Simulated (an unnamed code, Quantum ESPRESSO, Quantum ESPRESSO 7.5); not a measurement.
# Sc2CCl2 MXene, 1 layer in a field-effect set-up

How rigid are the bands of Sc2CCl2 MXene, 1 layer under field-effect doping?

Method: plane-wave DFT, PBE, GBRV ultrasoft pseudopotentials (geometry by the unnamed code with PAW datasets; geometry under PBE), in Quantum ESPRESSO 7.5.

## 1. Starting point

The cell holds 5 atoms: 2 Cl, 2 Sc and 1 C. Cell: a = 3.226 Å, b = 3.226 Å, c = 28.029 Å, α = 90.0°, β = 90.0°, γ = 120.0°. It derives from Sc2CCl2. Vacuum lies along c.

## 2. Relaxation with the unnamed code

The geometry comes first, from a plane-wave PAW code, so that the later runs on this slab share one structure.

The input, input.yaml:

```yaml
crystal:
  lattice:
    - [3.22608, 0.0, 0.0]
    - [-1.61304, 2.7938672346, 0.0]
    - [0.0, 0.0, 28.0291262574]
  atoms:
    - { symbol: Cl, position: [0.3333333333, 0.6666666667, 0.3924489083] }
    - { symbol: Sc, position: [0.6666666667, 0.3333333333, 0.4545856262] }
    - { symbol: C, position: [0.0, 0.0, 0.5] }
    - { symbol: Sc, position: [0.3333333333, 0.6666666667, 0.5454143738] }
    - { symbol: Cl, position: [0.6666666667, 0.3333333333, 0.6075510917] }
kpoints:
  mp_grid: { grid: [12, 12, 1] }
hamiltonian:
  xc: pbe
scf:
  occupations: { method: fermi_dirac, width: 0.05 }
  convergence: { dr2_threshold: 1.0e-08 }
efield:
  axis: 3
  dipole_correction: true
  ramp_position: 0.97
  ramp_width: 0.04
relax:
  f_tol: 0.01
  cell: { fix: [c, alpha, beta] }
output:
  write_potential: true
  write_density: true
  volumetric_format: npy
```

Started as:

```bash
> dft run input.yaml --threads 4 --pin off --max-ram 8192MiB --backend cpu --events-out ev --progress --plain --runs-dir out
```

Numbers of over 12 decimals in the logs are rounded to 6 here.

Output:

```text
Warning: relax.cell: scf.convergence.dr2_threshold = 1e-8 eV is looser than the 5e-10 eV advised for a relaxation that steers and ends on the stress (1e-10 eV for each atom of the cell: 5). What an SCF threshold leaves in a stress goes as its square root, and in the free energy as the threshold itself, and one threshold admits the most on a small cell: [figures from the program's tests cut] Set scf.convergence.dr2_threshold to 5e-10 eV or tighter. The threshold is an SCF's pass mark: one that does not reach it within its budget of iterations ends unconverged, or closes short of it on a stop that the run arms, and scf.convergence.dr2_threshold's page says what that costs each kind of run
Engine: dft, aarch64-unknown-linux-gnu
Pseudopotentials: kind: paw
Pseudopotential: Cl, paw, valence charge 7, recommended cutoff 420 eV (normal), Cl.paw
Pseudopotential: Sc, paw, valence charge 11, recommended cutoff 420 eV (normal), Sc.paw
Pseudopotential: C, paw, valence charge 4, recommended cutoff 420 eV (normal), C.paw
Functional definition: PBE
  parameter kappa = 0.804
  parameter beta = 0.066725
  exchange = pbe_x(kappa = kappa, mu = beta*pi^2/3)
  correlation = pbe_c(beta = beta)
Crystal: 5 atoms, lattice volume = 252.633 Å³
Basis set: ecut = 420 eV, 5001 PW (Γ), exchange–correlation on 48×48×384 points (8 copies of the dense FFT grid, shifted against one another)
Bands: 25, of which v1, the nominal top of the filled ones, is band 20 counted from 1 (19 counted from 0)
Symmetry: 6 space group operations
k-points: 19 of 144 (time reversal used)
Non-local potential: Cl, projectors of the file, l = 0: 2, l = 1: 2, l = 2: 2
Non-local potential: Sc, projectors of the file, l = 0: 3, l = 1: 2, l = 2: 3, l = 3: 1
Non-local potential: C, projectors of the file, l = 0: 2, l = 1: 2, l = 2: 1
PAW form: soft (Blöchl's): semilocal exchange-correlation on the pseudo side does not see the compensation charge
PAW one-centre angular grid: Cl, 110 points (default); XC on 64 Gauss nodes
PAW one-centre angular grid: Sc, 590 points (default); XC on 64 Gauss nodes
PAW one-centre angular grid: C, 110 points (default); XC on 64 Gauss nodes
Initial density: superposition of atomic densities (neutral atoms: chi_scale 0, normalization atom), corrected by the library's trained network
Initial wavefunctions: pseudopotential atomic-orbital guess
Functional: x = pbe(κ = 0.804, μ = 0.219515), c = pbe(β = 0.066725)
SCF iter   1: F=—  HF=-6688.827484 eV  |F-HF|=—  |Δ(HF+E_count)|=         —  Δρ=2.05e-3  dr2=6.01e-2  ethr=1.77e-3  p=-0.000 e·Å  D=-1.14e-6 V/Å  ΔV_dip=0.00 eV  dr2_dipole=1.01e-8  V_vac-E_F(+/−)=6.01/6.01 eV  ⟨swp⟩=6.6  Hψ=2390  notcnv=0
efield: sawtooth ramp at fractional position 0.9700 (set: `efield.ramp_position`, or a place that a band, a saddle search or an elastic batch's reference lends), width 0.0400; the density the first Hamiltonian is built on has a dipole p = -0.000 e·Å; the dipole correction subtracts the counter field D = -1.14e-6 V/Å, which shifts the + side's vacuum level by +0.00 eV against the − side's; the planar-averaged density in the ramp window peaks in size at 2.6e-6 e/Å³
preconditioner: auto → none  [insulator: Δε(μ)=0.404 eV  Ē_g=8.772 eV  σ=0.050 eV  W_gap=0.97  n_scr=16 (ndim 8)  ℏωp=11.4 eV  f_vac=0.667  D(μ)=0.03/eV (n_scr^D=0)  ε∞_Penn≈2.7]
SCF iter   2: F=—  HF=-6688.841878 eV  |F-HF|=—  |Δ(HF+E_count)|=   1.44e-2  Δρ=3.18e-3  dr2=1.30e-1  ethr=1.50e-4  p=0.000 e·Å  D=5.91e-5 V/Å  ΔV_dip=-0.00 eV  dr2_dipole=2.68e-7  V_vac-E_F(+/−)=5.12/5.12 eV  ⟨swp⟩=3.1  Hψ=982  notcnv=0  defer=10
SCF iter   3: F=—  HF=-6688.818542 eV  |F-HF|=—  |Δ(HF+E_count)|=   2.33e-2  Δρ=5.52e-4  dr2=1.42e-3  ethr=1.50e-4  p=-0.000 e·Å  D=-6.87e-5 V/Å  ΔV_dip=0.00 eV  dr2_dipole=4.38e-7  V_vac-E_F(+/−)=5.54/5.54 eV  ⟨swp⟩=2.7  Hψ=764  notcnv=0  defer=10
SCF iter   4: F=—  HF=-6688.818643 eV  |F-HF|=—  |Δ(HF+E_count)|=   1.01e-4  Δρ=3.78e-4  dr2=5.69e-4  ethr=3.56e-6  p=0.000 e·Å  D=3.34e-4 V/Å  ΔV_dip=-0.01 eV  dr2_dipole=1.01e-5  V_vac-E_F(+/−)=5.47/5.48 eV  ⟨swp⟩=2.1  Hψ=867  notcnv=0  defer=10
SCF iter   5: F=—  HF=-6688.818659 eV  |F-HF|=—  |Δ(HF+E_count)|=   1.60e-5  Δρ=1.45e-4  dr2=3.47e-4  ethr=1.42e-6  p=-0.001 e·Å  D=-8.40e-4 V/Å  ΔV_dip=0.02 eV  dr2_dipole=6.20e-5  V_vac-E_F(+/−)=5.46/5.44 eV  ⟨swp⟩=2.0  Hψ=655  notcnv=0  defer=10
SCF iter   6: F=—  HF=-6688.818685 eV  |F-HF|=—  |Δ(HF+E_count)|=   2.58e-5  Δρ=1.29e-4  dr2=3.49e-4  ethr=8.68e-7  p=0.001 e·Å  D=8.61e-4 V/Å  ΔV_dip=-0.02 eV  dr2_dipole=6.29e-5  V_vac-E_F(+/−)=5.43/5.45 eV  ⟨swp⟩=2.0  Hψ=522  notcnv=0  defer=10
SCF iter   7: F=—  HF=-6688.818671 eV  |F-HF|=—  |Δ(HF+E_count)|=   1.43e-5  Δρ=7.29e-5  dr2=1.06e-4  ethr=8.68e-7  p=0.001 e·Å  D=4.63e-4 V/Å  ΔV_dip=-0.01 eV  dr2_dipole=1.99e-5  V_vac-E_F(+/−)=5.43/5.45 eV  ⟨swp⟩=1.5  Hψ=477  notcnv=0  defer=10
SCF iter   8: F=—  HF=-6688.818673 eV  |F-HF|=—  |Δ(HF+E_count)|=   2.29e-6  Δρ=1.67e-5  dr2=2.92e-6  ethr=2.65e-7  p=-0.000 e·Å  D=-2.48e-6 V/Å  ΔV_dip=0.00 eV  dr2_dipole=1.71e-7  V_vac-E_F(+/−)=5.44/5.44 eV  ⟨swp⟩=2.1  Hψ=530  notcnv=0  defer=10
SCF iter   9: F=—  HF=-6688.818675 eV  |F-HF|=—  |Δ(HF+E_count)|=   2.14e-6  Δρ=7.81e-6  dr2=2.60e-7  ethr=7.31e-9  p=-0.000 e·Å  D=-2.61e-5 V/Å  ΔV_dip=0.00 eV  dr2_dipole=3.52e-8  V_vac-E_F(+/−)=5.44/5.44 eV  ⟨swp⟩=2.1  Hψ=669  notcnv=0  defer=10
SCF iter  10: F=—  HF=-6688.818675 eV  |F-HF|=—  |Δ(HF+E_count)|=   4.29e-8  Δρ=2.32e-6  dr2=1.71e-8  ethr=6.50e-10  p=-0.000 e·Å  D=-5.33e-6 V/Å  ΔV_dip=0.00 eV  dr2_dipole=1.77e-9  V_vac-E_F(+/−)=5.44/5.44 eV  ⟨swp⟩=2.4  Hψ=728  notcnv=0  defer=10
SCF iter  11: F=-6688.818675 eV  HF=-6688.818675 eV  |F-HF|=6.36e-9  |Δ(HF+E_count)|=   7.89e-9  Δρ=9.90e-7  dr2=7.19e-9  ethr=2.50e-11  p=0.000 e·Å  D=9.30e-7 V/Å  ΔV_dip=-0.00 eV  dr2_dipole=2.64e-10  V_vac-E_F(+/−)=5.44/5.44 eV  ⟨swp⟩=9.1  Hψ=3253  notcnv=0
SCF 1 converged in 11 iterations: F = -6688.818675 eV  dr2 = 7.19e-9
  greatest PAW one-centre occupation: 0.998 electrons in one spin orbital (limit 2), on the Sc atom at site 3 (counted from 0), in its partial waves of l = 0
relax step   1: F+E_penalty+E_count = -6688.81867499 eV  Δ(F+E_penalty+E_count) = +0.000e0 eV  max|allowed force component| = 1.463e-1 eV/Å  Δτ_max = 0.0000 Å  P = +3.501 GPa  Ω = 252.633 Å³  fix = [c, alpha, beta]  reactions: c -0.196 GPa  (11 SCF iters, accepted)
Crystal: 5 atoms, lattice volume = 277.850 Å³
[...]
relax step   4: F+E_penalty+E_count = -6689.35078402 eV  Δ(F+E_penalty+E_count) = -6.328e-3 eV  max|allowed force component| = 2.985e-2 eV/Å  Δτ_max = 0.0217 Å  P = -0.012 GPa  Ω = 287.679 Å³  energy of the carried Pulay correction = -4.896e-3 eV  fix = [c, alpha, beta]  reactions: c -0.051 GPa  (9 SCF iters, accepted)
[...]
relax step   5: F+E_penalty+E_count = -6689.35082140 eV  Δ(F+E_penalty+E_count) = -3.738e-5 eV  max|allowed force component| = 1.138e-3 eV/Å  Δτ_max = 0.0018 Å  P = -0.004 GPa  Ω = 287.800 Å³  energy of the carried Pulay correction = -4.911e-3 eV  fix = [c, alpha, beta]  reactions: c -0.016 GPa  (7 SCF iters, accepted)
Initial wavefunctions: pseudopotential atomic-orbital guess (no wavefunctions were taken with the density)
iter 1 solved again at ethr=1.48e-6 eV; its pass at ethr=3.10e-3 eV (dr2=5.94e-4 eV) is discarded
SCF iter   1: F=—  HF=-6689.359457 eV  |F-HF|=—  |Δ(HF+E_count)|=         —  Δρ=2.25e-4  dr2=3.41e-5  ethr=1.48e-6  p=-0.000 e·Å  D=-3.28e-6 V/Å  ΔV_dip=0.00 eV  dr2_dipole=7.67e-10  V_vac-E_F(+/−)=5.53/5.53 eV  ⟨swp⟩=3.0  Hψ=3505  notcnv=0
efield: sawtooth ramp at fractional position 0.9700 (set: `efield.ramp_position`, or a place that a band, a saddle search or an elastic batch's reference lends), width 0.0400; the density the first Hamiltonian is built on has a dipole p = -0.000 e·Å; the dipole correction subtracts the counter field D = -3.28e-6 V/Å, which shifts the + side's vacuum level by +0.00 eV against the − side's; the planar-averaged density in the ramp window peaks in size at 3.1e-7 e/Å³
preconditioner: auto → none  [insulator: Δε(μ)=0.895 eV  Ē_g=8.570 eV  σ=0.050 eV  W_gap=1.00  n_scr=16 (ndim 8)  ℏωp=10.7 eV  f_vac=0.676  D(μ)=0.00/eV (n_scr^D=0)  ε∞_Penn≈2.6]
SCF iter   2: F=—  HF=-6689.359628 eV  |F-HF|=—  |Δ(HF+E_count)|=   1.71e-4  Δρ=1.26e-4  dr2=3.31e-5  ethr=8.52e-8  p=0.000 e·Å  D=1.22e-5 V/Å  ΔV_dip=-0.00 eV  dr2_dipole=1.26e-8  V_vac-E_F(+/−)=5.53/5.53 eV  ⟨swp⟩=2.1  Hψ=668  notcnv=0
SCF iter   3: F=—  HF=-6689.359638 eV  |F-HF|=—  |Δ(HF+E_count)|=   1.03e-5  Δρ=8.77e-5  dr2=6.67e-6  ethr=8.27e-8  p=-0.000 e·Å  D=-2.33e-5 V/Å  ΔV_dip=0.00 eV  dr2_dipole=4.35e-8  V_vac-E_F(+/−)=5.53/5.53 eV  ⟨swp⟩=2.0  Hψ=665  notcnv=0
SCF iter   4: F=—  HF=-6689.359671 eV  |F-HF|=—  |Δ(HF+E_count)|=   3.31e-5  Δρ=3.62e-5  dr2=6.55e-6  ethr=1.67e-8  p=0.000 e·Å  D=1.05e-4 V/Å  ΔV_dip=-0.00 eV  dr2_dipole=9.34e-7  V_vac-E_F(+/−)=5.53/5.53 eV  ⟨swp⟩=2.1  Hψ=667  notcnv=0
SCF iter   5: F=—  HF=-6689.359676 eV  |F-HF|=—  |Δ(HF+E_count)|=   5.17e-6  Δρ=1.21e-5  dr2=6.58e-7  ethr=1.64e-8  p=-0.000 e·Å  D=-3.17e-5 V/Å  ΔV_dip=0.00 eV  dr2_dipole=7.76e-8  V_vac-E_F(+/−)=5.53/5.53 eV  ⟨swp⟩=2.0  Hψ=530  notcnv=0
SCF iter   6: F=—  HF=-6689.359677 eV  |F-HF|=—  |Δ(HF+E_count)|=   7.53e-7  Δρ=6.63e-6  dr2=4.25e-8  ethr=1.65e-9  p=-0.000 e·Å  D=-5.67e-6 V/Å  ΔV_dip=0.00 eV  dr2_dipole=1.59e-9  V_vac-E_F(+/−)=5.53/5.53 eV  ⟨swp⟩=2.3  Hψ=630  notcnv=0
SCF iter   7: F=-6689.359677 eV  HF=-6689.359677 eV  |F-HF|=4.74e-8  |Δ(HF+E_count)|=   3.15e-7  Δρ=2.25e-6  dr2=5.87e-9  ethr=2.50e-11  p=0.000 e·Å  D=1.49e-6 V/Å  ΔV_dip=-0.00 eV  dr2_dipole=7.92e-13  V_vac-E_F(+/−)=5.53/5.53 eV  ⟨swp⟩=8.3  Hψ=3584  notcnv=0
SCF 6 converged in 7 iterations: F = -6689.359677 eV  dr2 = 5.87e-9
relax step   6: F+E_penalty+E_count = -6689.35967722 eV  Δ(F+E_penalty+E_count) = -8.856e-3 eV  max|allowed force component| = 1.061e-3 eV/Å  Δτ_max = 0.0000 Å  P = +0.029 GPa  Ω = 287.800 Å³  fix = [c, alpha, beta]  reactions: c -0.000 GPa  stress off target by 4.33e-2 GPa on what of the cell is left free  SCF on the basis re-selected at this cell (its energy is not comparable with the rows above)  (7 SCF iters)
basis re-selected at this cell: Δ(F+E_penalty+E_count) = -8.856e-3 eV, ΔP = +0.033 GPa vs the last step (what re-selecting the basis moved, of the pressure what is left beyond the Pulay correction that the steps carried, after the strain that the cell walked since its last selection, with what the two solves' SCF thresholds leave and, on support functions, any second-order correction that the steps lacked; it is no m [...]
WARN: The input density's exchange-correlation potential varies sharply where the density is thin. Do not read a vacuum level from v_tot or v_xc, or from such a field of the output density. On a cell that repeats whose density bears no net charge and no dipole along the vacuum's axis use v_es (v_loc + v_h of the components); under efield.dipole_correction with no amplitude use v_es + v_field, which holds any external [...]
SCF converged after 7 iterations
Free energy (F): -6689.359677 eV
Harris-Foulkes:  -6689.359677 eV  (|F-HF|=4.74e-8)
Internal energy: -6689.359669 eV  (E = F + TS)
E sigma→0 (E₀):  -6689.359673 eV
Entropy (-TS):   -0.000008 eV (-0.002 meV/atom)
Fermi energy:    -1.332306 eV
Dipole field:    D = 0.000000 V/Å  (p = 0.000001 e·Å, saw-weighted, corrected)
Work function:   Φ+ = 5.5279 eV   Φ− = 5.5279 eV
Levels:          The Fermi level and band energies are counted from a zero that moves with the ramp; work functions are not
--- Per-component energies (eV) ---
  E_band       = -713.508649
  E_kinetic    = 934.776764
  E_local      = -39376.629290  (includes V_loc(G=0)·N_el)
  E_nonlocal   = 244.316824
  E_hartree    = 19139.660873
  E_xc         = -474.106395
  E_vxc        = -566.128216  (∫ρ·V_xc dr)
  E_paw        = -3326.559437  (= ΣΔE_a)
  E_vpaw       = -229.171093  (= ΣTr[D̂ρ^β])
  E_aug_tail   = 0.000206  (compensation charges beyond the density's cutoff)
  E_efield     = 0.000000  (sawtooth field / dipole correction)
  E_vefield    = -0.000006  (∫n·V_field dr)
  E_ewald      = 16169.180786
  E_smearing   = -0.000008  (= −TS)
  E_closure    = 0.000000  (closes the sum)
  Σ components = -6689.359677   (vs F -6689.359677, Δ=0.00e0)
--- Forces (eV/Å), atoms counted from 1 ---
  atom   1  Cl     0.00000000     0.00000000     0.00057233
  atom   2  Sc    -0.00000000    -0.00000000    -0.00104325
  atom   3  C     -0.00000000    -0.00000000    -0.00006104
  atom   4  Sc    -0.00000000     0.00000000     0.00105522
  atom   5  Cl     0.00000000    -0.00000000    -0.00055413
  max |Σ_I F_I| component: 3.09e-5 eV/Å
--- Stress (GPa, compression-positive) ---
        0.043335       0.000000      -0.000000
        0.000000       0.043335       0.000000
       -0.000000       0.000000      -0.000465
  P = ⅓ Tr σ = 0.0287 GPa (0.287 kbar)
--- Band table (eV; the first three rows and the last of 19) ---
  k-point 0: bands = [... 16 lower, -4.0337, -2.6697, -1.7809, -1.7809, 0.6945, 0.6945, 0.9799, 2.0534, ... 1 higher]
  k-point 1: bands = [... 16 lower, -4.0731, -2.6275, -2.0088, -1.8378, 0.5715, 0.8063, 1.0435, 1.9789, ... 1 higher]
  k-point 2: bands = [... 16 lower, -4.1800, -2.5858, -2.4456, -1.9494, 0.2178, 1.0953, 1.2284, 1.9466, ... 1 higher]
  k-point 18: bands = [... 16 lower, -5.2098, -3.2556, -3.2555, -2.3133, 1.1942, 1.4858, 1.4858, 2.5190, ... 1 higher]
--- Relaxed structure (5 steps of the walk, 5 accepted, 1 SCFs on fresh bases) ---
  F+E_penalty+E_count = -6689.35967722 eV   max|allowed force component| = 1.061e-3 eV/Å   (the final SCF, on the basis selected at the relaxed cell)
  cell:  # Å, volume = 287.8002 Å³
    - [3.443305, 0.0, 0]
    - [-1.721652, 2.981989, 0]
    - [0, 0, 28.0291262574]
  atoms:
    - { symbol: Cl, position: [0.333333, 0.666667, 0.396454] }
    - { symbol: Sc, position: [0.666667, 0.333333, 0.456107] }
    - { symbol: C, position: [0, 0, 0.500000] }
    - { symbol: Sc, position: [0.333333, 0.666667, 0.543893] }
    - { symbol: Cl, position: [0.666667, 0.333333, 0.603546] }
```

Elapsed: 16 s, on 4 threads of Arm Neoverse V2, shared host; peak memory 0.59 GiB.

The steps of the relaxation:

| step | energy less that of the first step (eV) | largest force component (eV/Å) | pressure (GPa) | volume (Å³) |
| --- | --- | --- | --- | --- |
| 1 | 0.0000 | 0.1463 | 3.50 | 252.63 |
| 2 | -0.4777 | 0.6094 | 1.20 | 277.85 |
| 3 | -0.5258 | 0.2944 | -0.20 | 287.21 |
| 4 | -0.5321 | 0.0298 | -0.01 | 287.68 |
| 5 | -0.5321 | 0.0011 | 0.00 | 287.80 |
| 6* | -0.5410 | 0.0011 | 0.03 | 287.80 |

Relaxation steps marked * repeat the geometry before them on a plane-wave basis chosen anew for their cell, so energy and pressure can jump there.

| cell as run | before | after | change |
| --- | --- | --- | --- |
| a (Å) | 3.226 | 3.443 | +6.7 % |
| b (Å) | 3.226 | 3.443 | +6.7 % |

The atoms that moved most (Å, along periodic axes as changes of fractional coordinates times the final cell, across vacuum about the mean position):

| atom | dx | dy | dz | length |
| --- | --- | --- | --- | --- |
| Cl1 | 0.000 | 0.000 | 0.112 | 0.112 |
| Cl5 | 0.000 | 0.000 | -0.112 | 0.112 |
| Sc4 | 0.000 | 0.000 | -0.043 | 0.043 |
| Sc2 | 0.000 | 0.000 | 0.043 | 0.043 |

The relaxed structure:

```xyz
5
Lattice="3.4433 0.0000 0.0000 -1.7217 2.9820 0.0000 0.0000 0.0000 28.0291" Properties=species:S:1:pos:R:3
Cl    0.0000    1.9880   11.1123
Sc    1.7217    0.9940   12.7843
C     0.0000    0.0000   14.0146
Sc    0.0000    1.9880   15.2448
Cl    1.7217    0.9940   16.9169
```

Numbers from this step:

```
free energy                                                      : -6689.3597 eV
Fermi energy                                                     : -1.332 eV
gap by band count                                                : 0.8933 eV
symmetry operations                                              : 6
dipole along the normal                                          : 7.86e-7 e·Å
vacuum level at the upper face over a Fermi level inside the gap : 5.528 eV
vacuum level at the lower face over a Fermi level inside the gap : 5.528 eV
```

(Part 1 of 7 ends here.)

[Logs are printed without paths, hosts, clocks, repeated set-up lines and the standing remarks that a program may print on its own settings, such as how far it seeks lower states.]

[Hosts, paths, dates, database ids (printed as entryN), source tags and the programs' standing remarks are cut or masked in the printed files.]

[Maps of the electrostatic potential energy from the unnamed code leave out the sawtooth potential of an applied field or a dipole correction, so their vacuum need not be flat; planar profiles and work functions include it.]
